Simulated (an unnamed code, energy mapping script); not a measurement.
## CrI2 in a distorted CdI2 structure: exchange couplings from total energies

How strongly do the moments of CrI2 in a distorted CdI2 structure couple under PBE+25 % on-site EXX? The plan is to run several orders and fit a Heisenberg model.

Program: the unnamed code. Level of theory: PBE with 25 % exact exchange on Cr d, ortho-atomic projectors; plane waves, collinear spin, no spin–orbit coupling. Results are calculated unless marked as measured.

### 1. The structure

Symmetry: C2/m, No. 12, monoclinic system. The conventional cell has a = 6.920 Å, b = 4.218 Å, c = 6.633 Å, α = 90.00°, β = 91.68°, γ = 90.00°. Cr has 6 I at 2.75 to 2.95 Å nearest. Nearest to I lie 3 Cr at 2.75 to 2.95 Å. CdI2 prototype, lattice guessed from radii. Farther neighbours and most contacts between anions are not listed.

As a file:

```cif
data_structure
_symmetry_space_group_name_H-M 'C2/m'
_symmetry_Int_Tables_number 12
_cell_length_a 6.9204
_cell_length_b 4.2185
_cell_length_c 6.6330
_cell_angle_alpha 90.000
_cell_angle_beta 91.682
_cell_angle_gamma 90.000
_cell_volume 193.56
loop_
_atom_site_label
_atom_site_type_symbol
_atom_site_symmetry_multiplicity
_atom_site_Wyckoff_symbol
_atom_site_fract_x
_atom_site_fract_y
_atom_site_fract_z
_atom_site_occupancy
Cr1 Cr 2 a 0.00000 0.00000 0.00000 1
I1 I 4 i 0.32519 0.00000 0.24730 1
```

This cell was built for the study (CdI2 prototype, lattice guessed from radii), not taken from an experiment; the compound need not form in this structure.

The cell was relaxed beforehand in the unnamed code under PBE with U = 2.8 eV on Cr d, ortho-atomic projectors, D3(BJ) dispersion, from parallel moments.

Exact exchange inside the open shell alone is meant to stand in for a hybrid functional at about the cost of a +U run; the other states stay uncorrected.

### 2. Parallel start in cell A (6 atoms)

Each cell gets its own parallel run on the same mesh, so that most of the mesh error cancels in the differences.

Input file input.yaml:

```yaml
crystal:
  lattice:
    - [4.050920958, -0.096700841, 0.050933383]
    - [-0.167589208, 7.209856341, 0.050933383]
    - [-1.857625668, -3.508056338, 6.58134481]
  atoms:
    - { symbol: Cr, position: [0.0, 0.0, 0.0], spin: 3.0 }
    - { symbol: Cr, position: [0.5, 0.5, 0.0], spin: 3.0 }
    - { symbol: I, position: [0.135866631, 0.461054022, 0.247295435] }
    - { symbol: I, position: [0.635866631, 0.961054022, 0.247295435] }
    - { symbol: I, position: [0.864133369, 0.538945978, 0.752704565] }
    - { symbol: I, position: [0.364133369, 0.038945978, 0.752704565] }
magnetization:
  spin_polarized: true
kpoints:
  mp_grid: { grid: [5, 3, 3] }
hamiltonian:
  xc: pbe
  hubbard:
    sites: [{ species: Cr, l: d, exx: { coeff: 0.25 } }]
    projectors: ortho-atomic
scf:
  occupations: { method: fermi_dirac, width: 0.05 }
output:
  eigenvalues: true
```

Started as:

```bash
$ dft run input.yaml --threads 4 --pin off --max-ram 8192MiB --backend cpu --events-out ev --progress --plain --runs-dir out
```

Numbers of over 12 decimals in the logs are rounded to 6 here.

What it wrote:

```text
Engine: dft, aarch64-unknown-linux-gnu
Pseudopotentials: kind: paw
Pseudopotential: Cr, paw, valence charge 14, recommended cutoff 420 eV (normal), Cr.paw
Pseudopotential: I, paw, valence charge 17, recommended cutoff 420 eV (normal), I.paw
Functional definition: PBE
  parameter kappa = 0.804
  parameter beta = 0.066725
  exchange = pbe_x(kappa = kappa, mu = beta*pi^2/3)
  correlation = pbe_c(beta = beta)
Crystal: 6 atoms, lattice volume = 193.557 Å³
Basis set: ecut = 420 eV, 3779 PW (Γ)
Bands: 62, of which v1, the nominal top of the filled ones, is band 48 counted from 1 (47 counted from 0)
Symmetry: 4 space group operations
Space group: C2/m (ITA 12), of the structure as read, at distance tolerance 5.8e-5 Å
Magnetic group: BNS 12.58 (UNI 65), of the structure as read, at distance tolerance 5.8e-5 Å
k-points: 23 of 45
Non-local potential: Cr, projectors of the file, l = 0: 3, l = 1: 2, l = 2: 3, l = 3: 1
Non-local potential: I, projectors of the file, l = 0: 2, l = 1: 2, l = 2: 2, l = 3: 2
PAW form: soft (Blöchl's): semilocal exchange-correlation on the pseudo side does not see the compensation charge
PAW one-centre angular grid: Cr, 590 points (default); XC on 64 Gauss nodes
PAW one-centre angular grid: I, 590 points (default); XC on 64 Gauss nodes
Initial density: superposition of atomic densities (chi_scale 0.1, normalization cell, long waves kept (reshape's long-wave potential 0.09 eV rms))
Starting moments: Σ|m| = 6 μB on 2 of 6 sites
Initial wavefunctions: pseudopotential atomic-orbital guess
Functional: x = pbe(κ = 0.804, μ = 0.219515), c = pbe(β = 0.066725)
SCF iter   1: F=—  HF=-36798.518238 eV  |F-HF|=—  |Δ(HF+E_count)|=         —  Δρ=4.28e-2 (↑4.28e-2 ↓2.48e-2)  dr2=5.98e0  dr2_m=1.63e0  M=8.000 μB ∫|m|=8.907 μB  β_m=1.00  ethr=3.10e-3  ⟨swp⟩=7.6  Hψ=11608  notcnv=0  defer=24
preconditioner: auto → Kerker (q_TF=auto, 2.427 Å⁻¹)  [metal: Δε(μ)=0.006 eV  Ē_g=8.625 eV  σ=0.050 eV  W_gap=0.03  n_scr=44 (ndim 8)  ℏωp=16.9 eV  f_vac=0.059  D(μ)=4.01/eV (n_scr^D=22)]
spin=Collinear: Kerker preconditioning applied to the charge; magnetization (m = ρ↑ − ρ↓) channel mixes plain (no charge-response kernel on spin).
SCF iter   2: F=—  HF=-36798.696512 eV  |F-HF|=—  |Δ(HF+E_count)|=   1.78e-1  Δρ=1.29e-2 (↑1.29e-2 ↓9.92e-3)  dr2=2.53e0  dr2_m=2.59e-2  M=8.000 μB ∫|m|=9.133 μB  β_m=1.00  ethr=3.10e-3  ⟨swp⟩=2.5  Hψ=4154  notcnv=0  defer=243
SCF iter   3: F=—  HF=-36798.920433 eV  |F-HF|=—  |Δ(HF+E_count)|=   2.24e-1  Δρ=9.37e-3 (↑9.37e-3 ↓4.54e-3)  dr2=7.25e-1  dr2_m=1.89e-2  M=8.000 μB ∫|m|=9.041 μB  β_m=0.30  ethr=2.64e-3  ⟨swp⟩=2.9  Hψ=3306  notcnv=0  defer=243
SCF iter   4: F=—  HF=-36799.100736 eV  |F-HF|=—  |Δ(HF+E_count)|=   1.80e-1  Δρ=3.90e-3 (↑3.90e-3 ↓2.73e-3)  dr2=1.07e-1  dr2_m=8.48e-3  M=8.000 μB ∫|m|=8.974 μB  β_m=1.00  ethr=7.55e-4  ⟨swp⟩=3.3  Hψ=4561  notcnv=0  defer=246
SCF iter   5: F=—  HF=-36799.272574 eV  |F-HF|=—  |Δ(HF+E_count)|=   1.72e-1  Δρ=3.71e-3 (↑3.71e-3 ↓1.46e-3)  dr2=6.88e-2  dr2_m=4.90e-3  M=8.000 μB ∫|m|=8.880 μB  β_m=0.30  ethr=1.12e-4  ⟨swp⟩=2.6  Hψ=4188  notcnv=0  defer=249
SCF iter   6: F=—  HF=-36799.390313 eV  |F-HF|=—  |Δ(HF+E_count)|=   1.18e-1  Δρ=2.71e-3 (↑2.71e-3 ↓2.33e-3)  dr2=3.32e-2  dr2_m=2.54e-3  M=8.000 μB ∫|m|=8.877 μB  β_m=1.00  ethr=7.16e-5  ⟨swp⟩=2.6  Hψ=5378  notcnv=0  defer=249
SCF iter   7: F=—  HF=-36799.458014 eV  |F-HF|=—  |Δ(HF+E_count)|=   6.77e-2  Δρ=1.95e-3 (↑1.95e-3 ↓1.07e-3)  dr2=6.99e-3  dr2_m=3.15e-3  M=8.000 μB ∫|m|=8.749 μB  β_m=0.30  ethr=3.46e-5  ⟨swp⟩=2.8  Hψ=5065  notcnv=0  defer=250
SCF iter   8: F=—  HF=-36799.515249 eV  |F-HF|=—  |Δ(HF+E_count)|=   5.72e-2  Δρ=1.47e-3 (↑1.47e-3 ↓9.34e-4)  dr2=7.54e-4  dr2_m=2.39e-3  M=8.000 μB ∫|m|=8.707 μB  β_m=0.30  ethr=7.28e-6  ⟨swp⟩=2.2  Hψ=5287  notcnv=0  defer=248
SCF iter   9: F=—  HF=-36799.549132 eV  |F-HF|=—  |Δ(HF+E_count)|=   3.39e-2  Δρ=1.84e-3 (↑1.84e-3 ↓7.96e-4)  dr2=3.05e-3  dr2_m=3.02e-3  M=8.000 μB ∫|m|=8.655 μB  β_m=0.30  ethr=7.86e-7  ⟨swp⟩=2.0  Hψ=4412  notcnv=0  defer=248
SCF iter  10: F=—  HF=-36799.570895 eV  |F-HF|=—  |Δ(HF+E_count)|=   2.18e-2  Δρ=1.71e-3 (↑1.71e-3 ↓7.25e-4)  dr2=2.74e-3  dr2_m=2.58e-3  M=8.000 μB ∫|m|=8.617 μB  β_m=0.30  ethr=7.86e-7  ⟨swp⟩=2.0  Hψ=5068  notcnv=0  defer=248
[...]
spin-set hold released at iteration 15 (site moments' squared step at or under half its running peak, from the soft ceiling on): the magnetisation degrees of freedom join the quasi-Newton model from the next iteration; the mixer history was flushed
[...]
SCF iter  20: F=—  HF=-36799.608159 eV  |F-HF|=—  |Δ(HF+E_count)|=   6.07e-6  Δρ=6.38e-5 (↑6.38e-5 ↓1.07e-5)  dr2=7.68e-6  dr2_m=1.58e-6  M=8.000 μB ∫|m|=8.443 μB  β_m=0.97  ethr=1.39e-8  ⟨swp⟩=2.0  Hψ=4834  notcnv=0  defer=251
SCF iter  21: F=—  HF=-36799.608169 eV  |F-HF|=—  |Δ(HF+E_count)|=   9.35e-6  Δρ=3.57e-5 (↑3.57e-5 ↓6.57e-6)  dr2=2.06e-6  dr2_m=5.33e-7  M=8.000 μB ∫|m|=8.443 μB  β_m=0.98  ethr=8.00e-9  ⟨swp⟩=2.0  Hψ=4239  notcnv=0  defer=251
SCF iter  22: F=—  HF=-36799.608178 eV  |F-HF|=—  |Δ(HF+E_count)|=   9.24e-6  Δρ=1.67e-5 (↑1.67e-5 ↓5.10e-6)  dr2=1.12e-6  dr2_m=8.94e-8  M=8.000 μB ∫|m|=8.443 μB  β_m=0.99  ethr=2.15e-9  ⟨swp⟩=2.4  Hψ=4877  notcnv=0  defer=251
SCF iter  23: F=—  HF=-36799.608179 eV  |F-HF|=—  |Δ(HF+E_count)|=   9.22e-7  Δρ=5.99e-6 (↑5.99e-6 ↓2.76e-6)  dr2=3.92e-7  dr2_m=1.06e-8  M=8.000 μB ∫|m|=8.443 μB  β_m=1.00  ethr=1.17e-9  ⟨swp⟩=2.0  Hψ=4822  notcnv=0  defer=251
SCF iter  24: F=-36799.608179 eV  HF=-36799.608179 eV  |F-HF|=9.53e-10  |Δ(HF+E_count)|=   1.44e-7  Δρ=2.24e-6 (↑2.24e-6 ↓1.51e-6)  dr2=4.20e-8  dr2_m=9.40e-10  M=8.000 μB ∫|m|=8.443 μB  ethr=1.04e-10  ⟨swp⟩=10.5  Hψ=13128  notcnv=0
SCF 1 converged in 24 iterations: F = -36799.608179 eV  dr2 = 4.20e-8
  greatest PAW one-centre occupation: 1.000 electrons in one spin orbital (limit 2), on the Cr atom at site 1 (counted from 0), in its partial waves of l = 0
Symmetry: 2 space group operations
Initial density: read from a saved state, or passed on in memory by an earlier SCF of this step, an earlier step, the calling program or the single point that the run made first
Starting moments: Σ|m| = 6 μB on 2 of 6 sites; this step starts from the density that it was given
Initial wavefunctions: those read from a saved state, or passed on in memory by an earlier step or the calling program
iter 1 solved again at ethr=4.38e-11 eV; its pass at ethr=1.04e-6 eV (dr2=4.21e-8 eV) is discarded
SCF iter   1: F=—  HF=-36799.608179 eV  |F-HF|=—  |Δ(HF+E_count)|=         —  Δρ=2.24e-6 (↑2.24e-6 ↓1.52e-6)  dr2=4.20e-8  dr2_m=9.37e-10  M=8.000 μB ∫|m|=8.443 μB  ethr=4.38e-11  ⟨swp⟩=1.0  Hψ=12189  notcnv=0
preconditioner: auto → Resta (q_TF=auto, 2.427 Å⁻¹)  ε∞=4.4  [insulator: Δε(μ)=0.814 eV  Ē_g=9.185 eV  σ=0.050 eV  W_gap=1.00  n_scr=44 (ndim 8)  ℏωp=16.9 eV  f_vac=0.081  D(μ)=0.00/eV (n_scr^D=0)  ε∞_Penn≈4.4]
spin=Collinear: Resta preconditioning applied to the charge; magnetization (m = ρ↑ − ρ↓) channel mixes plain (no charge-response kernel on spin).
SCF iter   2: F=—  HF=-36799.608184 eV  |F-HF|=—  |Δ(HF+E_count)|=   4.92e-6  Δρ=4.74e-5 (↑4.74e-5 ↓3.35e-5)  dr2=1.97e-5  dr2_m=2.89e-7  M=8.000 μB ∫|m|=8.443 μB  ethr=1.04e-6  ⟨swp⟩=1.0  Hψ=7774  notcnv=0
SCF iter   3: F=—  HF=-36799.608179 eV  |F-HF|=—  |Δ(HF+E_count)|=   4.80e-6  Δρ=4.71e-6 (↑4.22e-6 ↓4.71e-6)  dr2=4.89e-7  dr2_m=3.07e-9  M=8.000 μB ∫|m|=8.443 μB  ethr=2.36e-8  ⟨swp⟩=1.0  Hψ=5888  notcnv=0
SCF iter   4: F=-36799.608179 eV  HF=-36799.608179 eV  |F-HF|=1.18e-9  |Δ(HF+E_count)|=   8.55e-8  Δρ=5.52e-7 (↑5.52e-7 ↓4.62e-7)  dr2=1.39e-9  dr2_m=3.69e-11  M=8.000 μB ∫|m|=8.443 μB  ethr=1.04e-10  ⟨swp⟩=1.6  Hψ=5926  notcnv=0
an SCF along what the orbitals of the run's state read of its open shells (or to have them read: on a GPU, or by another smearing), with 2 of the crystal's symmetry operations given up, reached no lower state that the run goes on to. This is no proof of a minimum
SCF converged after 24 iterations
Magnetization: 8.0000 μB (52.0000 up, 44.0000 down)
Absolute magnetization: 8.4466 μB (∫|ρ↑−ρ↓|, with the PAW one-centre terms)
Spin contamination: 0.0983 ħ² per cell (⟨S²⟩ above its minimum at these occupations)
Per-site moments (μB) at R_I (Å): [(3.687365, 1.132566), (3.687365, 1.132566), (-0.037085, 1.132566), (-0.037085, 1.132566), (-0.037085, 1.132566), (-0.037085, 1.132566)]
Free energy (F): -36799.608179 eV
Harris-Foulkes:  -36799.608179 eV  (|F-HF|=9.53e-10)
Internal energy: -36799.608157 eV  (E = F + TS)
E sigma→0 (E₀):  -36799.608168 eV
Entropy (-TS):   -0.000022 eV (-0.004 meV/atom)
Fermi energy:    8.059894 eV
--- Per-component energies (eV) ---
  E_band       = -2054.978961
  E_kinetic    = 1435.352539
  E_local      = -12140.825771  (includes V_loc(G=0)·N_el)
  E_nonlocal   = -191.309287
  E_hartree    = 5933.705343
  E_xc         = -786.144114
  E_vxc        = -863.191513  (∫ρ·V_xc dr)
  E_hubbard    = 8.596923  (on-site DFT+U / exact-exchange correction)
  E_vhub       = -3.749210  (the Hubbard potential's part of the band-sum identity)
  E_paw        = -21665.297367  (= ΣΔE_a)
  E_vpaw       = -2158.660948  (= ΣTr[D̂ρ^β])
  E_aug_tail   = 0.000663  (compensation charges beyond the density's cutoff)
  E_ewald      = -9393.687084
  E_smearing   = -0.000022  (= −TS)
  E_closure    = 0.000000  (closes the sum)
  Σ components = -36799.608179   (vs F -36799.608179, Δ=0.00e0)
--- On-site exact exchange (per corrected site; eV) ---
  site 0 (l=d): alpha=0.2500 dc=exchange radial=all-electron (raw norm 0.9999)  F^k = [17.4141, 7.5366, 4.6011, 0.0000]  J_bar=0.8670  alpha(F0-J_bar)=4.1368
           E_x^HF=-41.957977  E_dc=-59.151823  alpha(E_x^HF-E_dc)=4.298461
  site 1 (l=d): alpha=0.2500 dc=exchange radial=all-electron (raw norm 0.9999)  F^k = [17.4141, 7.5366, 4.6011, 0.0000]  J_bar=0.8670  alpha(F0-J_bar)=4.1368
           E_x^HF=-41.957977  E_dc=-59.151823  alpha(E_x^HF-E_dc)=4.298461
--- Band table (eV; the first three rows and the last of 46) ---
  k-point 0 ↑: bands = [... 44 lower, 5.6242, 5.7388, 5.7643, 6.3507, 6.4690, 6.6343, 7.3675, 7.5374, ... 10 higher]
  k-point 1 ↑: bands = [... 44 lower, 5.2947, 5.5031, 5.7535, 5.8419, 6.3043, 6.3445, 7.3271, 7.6733, ... 10 higher]
  k-point 2 ↑: bands = [... 44 lower, 5.6201, 5.7878, 5.8932, 6.1839, 6.2206, 6.5051, 6.9530, 7.1565, ... 10 higher]
  k-point 22 ↓: bands = [... 44 lower, 10.0232, 10.4876, 10.7921, 10.8687, 10.9776, 11.0251, 11.0938, 11.3972, ... 10 higher]
Occupation matrices written to <dir>
```

It took 65 s on 4 threads of Arm Neoverse V1, shared host; peak memory 1.7 GiB.

Reading the cycles: dr2 is the Hartree energy of the density residual (eV), the measure of convergence; HF is the Harris–Foulkes estimate of the energy, which meets the free energy F at convergence.

Spin moment in the sphere by atom:

| atom | spin moment in the sphere (μB) |
| --- | --- |
| Cr1 | 3.69 |
| Cr2 | 3.69 |
| I3 | -0.04 |
| I4 | -0.04 |
| I5 | -0.04 |
| I6 | -0.04 |

The run ends ferromagnetic.

[end of part 1 of 2]

[Logs and program files are shortened in this print: banners, set-up blocks, solver, clock and traceback lines can be left out without a mark of their own.]

[Logs are printed without paths, hosts, clocks, repeated set-up lines and the standing remarks that a program may print on its own settings, such as how far it seeks lower states.]

[Hosts, paths, dates, database ids (printed as entryN), source tags and the programs' standing remarks are cut or masked in the printed files.]

[Where a cell is said to come from a database of computed structures, the database is the Materials Project.]
